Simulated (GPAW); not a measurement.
An input for GPAW 26.7.0 (MoSe2 (bilayer of trigonal-prismatic sheets, stacked parallel)):

```python
import json
import numpy as np
from gpaw.mpi import world
from gpaw.hybrids.eigenvalues import non_self_consistent_eigenvalues

dft, vxc, vxc_hyb = non_self_consistent_eigenvalues('full.gpw', 'HSE06', 24, 28, kpt_indices=[0, 6, 9])
res = {'dft': dft[0], 'hybrid': (dft - vxc + vxc_hyb)[0]}
if world.rank == 0:
    with open('hybrid.txt', 'w') as f:
        for k, e0, e1 in zip([0, 6, 9], res['dft'], res['hybrid']):
            print(k, ' '.join(f'{x:9.4f}' for x in e0), '|', ' '.join(f'{x:9.4f}' for x in e1), file=f)

if world.rank == 0:
    with open('result.json', 'w') as f:
        json.dump(res, f, default=lambda x: x.tolist())
```

```sh
mpirun -n 8 gpaw python run.py
```

The stored states that it reads are on a 12×12×1 mesh. The cell holds 6 atoms: 2 Mo and 4 Se. Cell: a = 3.242 Å, b = 3.242 Å, c = 20.800 Å, α = 90.0°, β = 90.0°, γ = 120.0°. It derives from MoSe2. Vacuum lies along c.

Q: Estimate wall time and host memory on 8 MPI ranks of Arm Neoverse V1, shared host.

It took 21 s; on shared hardware allow 10 s to 41 s. Peak host memory was 3.4 GiB.

[Paths, hosts, dates, memory and timing lines, banners, echoed tables and standing remarks are left out of the program output.]

[Logs are printed without paths, hosts, clocks, repeated set-up lines and the standing remarks that a program may print on its own settings, such as how far it seeks lower states.]

[Runs of the session that timed out or met a known fault of the program may be left out.]

[Hosts, paths, dates, database ids (printed as entryN), source tags and the programs' standing remarks are cut or masked in the printed files.]
